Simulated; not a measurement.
# Stretching the linear Cd chain, part 2 of 3

Wanted: energy, moment and open channels of the linear Cd chain from 12 % compression to 30 % stretch.

DFT PBE, plane waves, PAW; relaxation of a chain's period (the session's first sound run).

So far. Step 2 (Relaxing the period): The cell's length comes to 3.258 Å with no moment. That is +22 % against the start, more than a small adjustment.

## (3) The chain at a fixed length, period over the relaxed period 0.88, k-mesh 1×1×28

This step: DFT PBE, plane waves, PAW; channels and complex bands of a perfect chain.

The period is set to 0.88 times the relaxed one: shorter bonds widen the bands.

The cell differs from the one that the last finished run ended in (c 3.258 → 2.867 Å).

The input, input.yaml:

```yaml
crystal:
  lattice:
    - [7.5, 0.0, 0.0]
    - [0.0, 7.5, 0.0]
    - [0.0, 0.0, 2.8671979251]
  atoms:
    - { symbol: Cd, position: [0.5, 0.5, 0.0], spin: 0.5 }
magnetization:
  spin_polarized: true
kpoints:
  mp_grid: { grid: [1, 1, 28] }
scf:
  occupations: { method: fermi_dirac, width: 0.05 }
hamiltonian:
  xc: pbe
output:
  transmission:
    e_range: [-2, 2]
    de: 0.035
    kmesh: [1, 1]
    reduced_basis: true
    leads: [[0, 0]]
  stress: true
```

Launch:

```console
> dft run input.yaml --threads 4 --pin off --max-ram 8192MiB --backend cpu --events-out ev --progress --plain --runs-dir out
```

Numbers of over 12 decimals in the logs are rounded to 6 here.

Output:

```text
[...]
Crystal: 1 atoms, lattice volume = 161.280 Å³
Basis set: ecut = 420 eV, 3145 PW (Γ)
Bands: 15, of which v1, the nominal top of the filled ones, is band 10 counted from 1 (9 counted from 0)
Symmetry: 16 space group operations
[...]
k-points: 15 of 28
[...]
Starting moments: Σ|m| = 0.5 μB on 1 of 1 site
[...]
SCF iter  11: F=-8253.797093 eV  HF=-8253.797093 eV  |F-HF|=1.87e-9  |Δ(HF+E_count)|=   1.81e-8  Δρ=7.23e-7 (↑7.23e-7 ↓5.65e-7)  dr2=1.96e-9  dr2_m=1.82e-11  M=-0.000 μB ∫|m|=0.000 μB  ethr=4.94e-12  ⟨swp⟩=3.2  Hψ=1106  notcnv=0
SCF 1 converged in 11 iterations: F = -8253.797093 eV  dr2 = 1.96e-9
[...]
transmission: 8 of 48 steps passed
transmission: 12 of 48 steps passed
[...]
transmission: 48 of 48 steps passed
Second SCF, for the conductance: iteration 1, dr2 3.493e-5 eV
Second SCF, for the conductance: iteration 2, dr2 1.499e-5 eV
Second SCF, for the conductance: iteration 3, dr2 1.124e-6 eV
Second SCF, for the conductance: iteration 4, dr2 2.676e-8 eV
transmission: 8 of 48 steps passed
transmission: 12 of 48 steps passed
[...]
transmission: 48 of 48 steps passed
SCF converged after 11 iterations
Magnetization: -0.0000 μB (10.0000 up, 10.0000 down)
Absolute magnetization: 0.0000 μB (∫|ρ↑−ρ↓|, with the PAW one-centre terms)
[...]
Per-site moments (μB) at R_I (Å): [(-6.256959856366507e-8, 1.182719)]
Free energy (F): -8253.797093 eV
[...]
Internal energy: -8253.793956 eV  (E = F + TS)
E sigma→0 (E₀):  -8253.795524 eV
Entropy (-TS):   -0.003137 eV (-3.137 meV/atom)
Fermi energy:    0.009727 eV
[...]
--- Stress (GPa, compression-positive) ---
       -0.147278       0.000000       0.000000
        0.000000      -0.147278       0.000000
        0.000000       0.000000       0.443299
  P = ⅓ Tr σ = 0.0496 GPa (0.496 kbar)
--- Band table (eV; the first three rows and the last of 30) ---
  k-point 0 ↑: bands = [... 6 lower, -9.4492, -8.9787, -8.9787, -4.9629, 0.2105, 0.2105, 1.8044, 3.0493, ... 1 higher]
  k-point 1 ↑: bands = [... 6 lower, -9.4479, -8.9883, -8.9883, -4.9418, 0.2397, 0.2397, 1.8270, 3.0720, ... 1 higher]
  k-point 2 ↑: bands = [... 6 lower, -9.4440, -9.0165, -9.0165, -4.8781, 0.3266, 0.3266, 1.8949, 3.1403, ... 1 higher]
  k-point 14 ↓: bands = [... 6 lower, -9.3449, -9.3448, -8.7194, -0.0994, 0.2078, 4.3162, 4.3162, 6.1977, ... 1 higher]
--- Transmission ---
  basis      : 497 plane waves across, 4 finite elements along
  points     : 1, standing for a mesh of 1 x 1
  filling    : by a second SCF (4 iterations) under fermi_dirac of width 0.025852 eV on a mesh of 1 x 1 x 168, whose Fermi level is 0.025164 eV; it warned of seeded_moment_not_kept
  energies   : 115 from -2.000000 to 1.990000 eV about the Fermi level, 0.035000 eV apart; the leads are filled to 0.000000 eV, and channels, transmission and decay are at -0.005000 eV
  crystal 0  : Cd1, at the sites [0, 0], period 2.8672 Å: whole cells are its period
    offset         : up to 0.0000 Å between an atom of the period and one for which it stands
    filled         : 0.2 meV over the level at which it is neutral
    channels       : 0.000000e0 up, 0.000000e0 down
    conductance    : 1.6800e12 S/m² at 300 K; may be off by some 0.4 % by where its bands' edges are placed, 0.4 % from the distance to neutral
    slowest decay  : 0.0150 /Å at (0.0000, 0.0000)
```

Run time: 39 s. Hardware: 4 threads of Arm Neoverse V2, shared host; peak memory 0.6 GiB.

Reading the cycles: dr2 is the Hartree energy of the density residual (eV), the measure of convergence; HF is the Harris–Foulkes estimate of the energy, which meets the free energy F at convergence.

This step gave:

| Quantity | Value |
| --- | --- |
| energy at zero smearing | -8253.7955 eV |
| channels at the energy nearest the Fermi level, spin up | 0 |
| channels at the energy nearest the Fermi level, spin down | 0 |
| conductance of the lead as this run defines it | 0.01220 G₀ |
| slowest decay in the lead at the energy nearest the Fermi level | 0.015 Å⁻¹ |

Table of open channels of the lead by energy, zero at the Fermi level:

```csv
energy (eV),spin up,spin down
-2.000,1,1
-1.895,1,1
-1.790,1,1
-1.685,1,1
-1.615,1,1
-1.510,1,1
-1.405,1,1
-1.300,1,1
-1.195,1,1
-1.090,1,1
-0.985,1,1
-0.915,1,1
-0.810,1,1
-0.705,1,1
-0.600,1,1
-0.495,1,1
-0.390,1,1
-0.285,1,1
-0.215,1,1
-0.110,0,0
-0.005,0,0
0.100,0,0
0.205,3,3
0.310,3,3
0.415,3,3
0.485,3,3
0.590,3,3
0.695,3,3
0.800,3,3
0.905,3,3
1.010,3,3
1.115,3,3
1.185,3,3
1.290,3,3
1.395,3,3
1.500,3,3
1.605,3,3
1.710,3,3
1.815,4,4
1.885,4,4
```

At the computed energy nearest the Fermi level there are 0 spin-up and 0 spin-down channels, and the thermal average gives 0.0122 G₀.

## (4) The chain at a fixed length, period over the relaxed period 0.92, k-mesh 1×1×27

The period is set to 0.92 times the relaxed one: shorter bonds widen the bands.

The cell differs from the one that the last finished run ended in (c 2.867 → 2.998 Å).

Changes to input.yaml since step 3:

```diff
@@ -4,3 +4,3 @@
     - [0.0, 7.5, 0.0]
-    - [0.0, 0.0, 2.8671979251]
+    - [0.0, 0.0, 2.9975251035]
   atoms:
@@ -10,3 +10,3 @@
 kpoints:
-  mp_grid: { grid: [1, 1, 28] }
+  mp_grid: { grid: [1, 1, 27] }
 scf:
```

Output:

```text
[...]
Crystal: 1 atoms, lattice volume = 168.611 Å³
Basis set: ecut = 420 eV, 3291 PW (Γ)
Bands: 15, of which v1, the nominal top of the filled ones, is band 10 counted from 1 (9 counted from 0)
Symmetry: 16 space group operations
[...]
k-points: 14 of 27
[...]
Starting moments: Σ|m| = 0.5 μB on 1 of 1 site
[...]
--- Transmission ---
  basis      : 497 plane waves across, 4 finite elements along
  points     : 1, standing for a mesh of 1 x 1
[...]
crystal 0  : Cd1, at the sites [0, 0], period 2.9975 Å: whole cells are its period
[...]
filled         : 0.1 meV over the level at which it is neutral
    channels       : 0.000000e0 up, 0.000000e0 down
[...]
slowest decay  : 0.0094 /Å at (0.0000, 0.0000)
[key lines of the parts left out:]
SCF converged after 12 iterations
Magnetization: -0.0000 μB (10.0000 up, 10.0000 down)
Free energy (F): -8253.820462 eV
Fermi energy:    -0.360877 eV
P = ⅓ Tr σ = -0.0173 GPa (-0.173 kbar)
```

Elapsed: 35 s, on 4 threads; peak memory 0.65 GiB; 2.1 min of CPU time.

At the computed energy nearest the Fermi level there are 0 spin-up and 0 spin-down channels, and the thermal average gives 0.0657 G₀.

For the conductance of the lead as this run defines it, step 3 gave 0.0122 G₀; this run, with period over the relaxed period 0.92 and k-mesh 1×1×27, gives 0.0657 G₀ (+438 %).

## (5) The chain at a fixed length, period over the relaxed period 0.96, k-mesh 1×1×26

The period is set to 0.96 times the relaxed one: shorter bonds widen the bands.

The cell differs from the one that the last finished run ended in (c 2.998 → 3.128 Å).

Changes to input.yaml since step 4:

```diff
@@ -4,3 +4,3 @@
     - [0.0, 7.5, 0.0]
-    - [0.0, 0.0, 2.9975251035]
+    - [0.0, 0.0, 3.1278522819]
   atoms:
@@ -10,3 +10,3 @@
 kpoints:
-  mp_grid: { grid: [1, 1, 27] }
+  mp_grid: { grid: [1, 1, 26] }
 scf:
```

Output:

```text
[...]
Crystal: 1 atoms, lattice volume = 175.942 Å³
Basis set: ecut = 420 eV, 3483 PW (Γ)
Bands: 15, of which v1, the nominal top of the filled ones, is band 10 counted from 1 (9 counted from 0)
Symmetry: 16 space group operations
[...]
k-points: 14 of 26
[...]
Starting moments: Σ|m| = 0.5 μB on 1 of 1 site
[...]
--- Transmission ---
  basis      : 497 plane waves across, 4 finite elements along
  points     : 1, standing for a mesh of 1 x 1
[...]
crystal 0  : Cd1, at the sites [0, 0], period 3.1279 Å: whole cells are its period
[...]
filled         : 0.0 meV over the level at which it is neutral
    channels       : 0.000000e0 up, 0.000000e0 down
[...]
slowest decay  : 0.0343 /Å at (0.0000, 0.0000)
[key lines of the parts left out:]
SCF converged after 11 iterations
Magnetization: -0.0000 μB (10.0000 up, 10.0000 down)
Free energy (F): -8253.827579 eV
Fermi energy:    -0.713684 eV
P = ⅓ Tr σ = -0.0419 GPa (-0.419 kbar)
```

It took 32 s on 4 threads; peak memory 0.56 GiB.

At the computed energy nearest the Fermi level there are 0 spin-up and 0 spin-down channels, and the thermal average gives 1.6e-5 G₀.

Between step 3 and this run (period over the relaxed period 0.96 and k-mesh 1×1×26) the value for the conductance of the lead as this run defines it moves from 0.0122 G₀ to 1.6e-5 G₀ (-100 %).

## (6) The chain at a fixed length, period over the relaxed period 1, k-mesh 1×1×25

The period is set to 1.0 times the relaxed one, as the point of reference.

Changes to input.yaml since step 5:

```diff
@@ -4,3 +4,3 @@
     - [0.0, 7.5, 0.0]
-    - [0.0, 0.0, 3.1278522819]
+    - [0.0, 0.0, 3.2581794603]
   atoms:
@@ -10,3 +10,3 @@
 kpoints:
-  mp_grid: { grid: [1, 1, 26] }
+  mp_grid: { grid: [1, 1, 25] }
 scf:
```

Output:

```text
[...]
Crystal: 1 atoms, lattice volume = 183.273 Å³
Basis set: ecut = 420 eV, 3587 PW (Γ)
Bands: 15, of which v1, the nominal top of the filled ones, is band 10 counted from 1 (9 counted from 0)
Symmetry: 16 space group operations
[...]
k-points: 13 of 25
[...]
Starting moments: Σ|m| = 0.5 μB on 1 of 1 site
[...]
--- Transmission ---
  basis      : 497 plane waves across, 5 finite elements along
  points     : 1, standing for a mesh of 1 x 1
[...]
crystal 0  : Cd1, at the sites [0, 0], period 3.2582 Å: whole cells are its period
[...]
filled         : 0.0 meV over the level at which it is neutral
    channels       : 0.000000e0 up, 0.000000e0 down
[...]
slowest decay  : 0.0591 /Å at (0.0000, 0.0000)
[key lines of the parts left out:]
SCF converged after 11 iterations
Magnetization: -0.0000 μB (10.0000 up, 10.0000 down)
Free energy (F): -8253.831633 eV
Fermi energy:    -0.987446 eV
P = ⅓ Tr σ = -0.1032 GPa (-1.032 kbar)
```

Wall time 47 s (4 threads); peak memory 0.52 GiB.

At the computed energy nearest the Fermi level there are 0 spin-up and 0 spin-down channels, and the thermal average gives 9.2e-9 G₀.

Between step 3 and this run (period over the relaxed period 1 and k-mesh 1×1×25) the value for the conductance of the lead as this run defines it moves from 0.0122 G₀ to 9.2e-9 G₀ (-100 %).

## (7) The chain at a fixed length, period over the relaxed period 1.04, k-mesh 1×1×24

The period is set to 1.04 times the relaxed one: longer bonds narrow the bands.

The cell differs from the one that the last finished run ended in (c 3.258 → 3.389 Å).

Changes to input.yaml since step 6:

```diff
@@ -4,3 +4,3 @@
     - [0.0, 7.5, 0.0]
-    - [0.0, 0.0, 3.2581794603]
+    - [0.0, 0.0, 3.3885066387]
   atoms:
@@ -10,3 +10,3 @@
 kpoints:
-  mp_grid: { grid: [1, 1, 25] }
+  mp_grid: { grid: [1, 1, 24] }
 scf:
```

Output:

```text
[...]
Crystal: 1 atoms, lattice volume = 190.603 Å³
Basis set: ecut = 420 eV, 3731 PW (Γ)
Bands: 15, of which v1, the nominal top of the filled ones, is band 10 counted from 1 (9 counted from 0)
Symmetry: 16 space group operations
[...]
k-points: 13 of 24
[...]
Starting moments: Σ|m| = 0.5 μB on 1 of 1 site
[...]
--- Transmission ---
  basis      : 497 plane waves across, 5 finite elements along
  points     : 1, standing for a mesh of 1 x 1
[...]
crystal 0  : Cd1, at the sites [0, 0], period 3.3885 Å: whole cells are its period
[...]
filled         : 0.0 meV over the level at which it is neutral
    channels       : 0.000000e0 up, 0.000000e0 down
[...]
slowest decay  : 0.0835 /Å at (0.0000, 0.0000)
[key lines of the parts left out:]
SCF converged after 11 iterations
Magnetization: 0.0000 μB (10.0000 up, 10.0000 down)
Free energy (F): -8253.829323 eV
Fermi energy:    -1.226292 eV
P = ⅓ Tr σ = -0.1294 GPa (-1.294 kbar)
```

It took 44 s on 4 threads; peak memory 0.5 GiB; 2.5 min of CPU time.

At the computed energy nearest the Fermi level there are 0 spin-up and 0 spin-down channels, and the thermal average gives 1.2e-11 G₀. The change of length costs 0.002 eV a cell and leaves no moment.

Between step 3 and this run (period over the relaxed period 1.04 and k-mesh 1×1×24) the value for the conductance of the lead as this run defines it moves from 0.0122 G₀ to 1.2e-11 G₀ (-100 %).

## (8) At a set period, period over the relaxed period 1.08, k-mesh 1×1×23

The period is set to 1.08 times the relaxed one: longer bonds narrow the bands.

The cell differs from the one that the last finished run ended in (c 3.389 → 3.519 Å).

Changes to input.yaml since step 7:

```diff
@@ -4,3 +4,3 @@
     - [0.0, 7.5, 0.0]
-    - [0.0, 0.0, 3.3885066387]
+    - [0.0, 0.0, 3.5188338172]
   atoms:
@@ -10,3 +10,3 @@
 kpoints:
-  mp_grid: { grid: [1, 1, 24] }
+  mp_grid: { grid: [1, 1, 23] }
 scf:
```

Output:

```text
[...]
Crystal: 1 atoms, lattice volume = 197.934 Å³
Basis set: ecut = 420 eV, 3859 PW (Γ)
Bands: 15, of which v1, the nominal top of the filled ones, is band 10 counted from 1 (9 counted from 0)
Symmetry: 16 space group operations
[...]
k-points: 12 of 23
[...]
Starting moments: Σ|m| = 0.5 μB on 1 of 1 site
[...]
--- Transmission ---
  basis      : 497 plane waves across, 5 finite elements along
  points     : 1, standing for a mesh of 1 x 1
[...]
crystal 0  : Cd1, at the sites [0, 0], period 3.5188 Å: whole cells are its period
[...]
filled         : 0.0 meV over the level at which it is neutral
    channels       : 0.000000e0 up, 0.000000e0 down
[...]
slowest decay  : 0.1075 /Å at (0.0000, 0.0000)
[key lines of the parts left out:]
SCF converged after 11 iterations
Magnetization: 0.0000 μB (10.0000 up, 10.0000 down)
Free energy (F): -8253.824184 eV
Fermi energy:    -1.413504 eV
P = ⅓ Tr σ = -0.1440 GPa (-1.440 kbar)
```

Wall time 42 s (4 threads); peak memory 0.48 GiB.

At the computed energy nearest the Fermi level there are 0 spin-up and 0 spin-down channels, and the thermal average gives 3.2e-14 G₀. The change of length costs 0.007 eV a cell and leaves no moment.

(Continued in part 3 of 3.)

[Logs are printed without paths, hosts, clocks, repeated set-up lines and the standing remarks that a program may print on its own settings, such as how far it seeks lower states.]

[Hosts, paths, dates, database ids (printed as entryN), source tags and the programs' standing remarks are cut or masked in the printed files.]
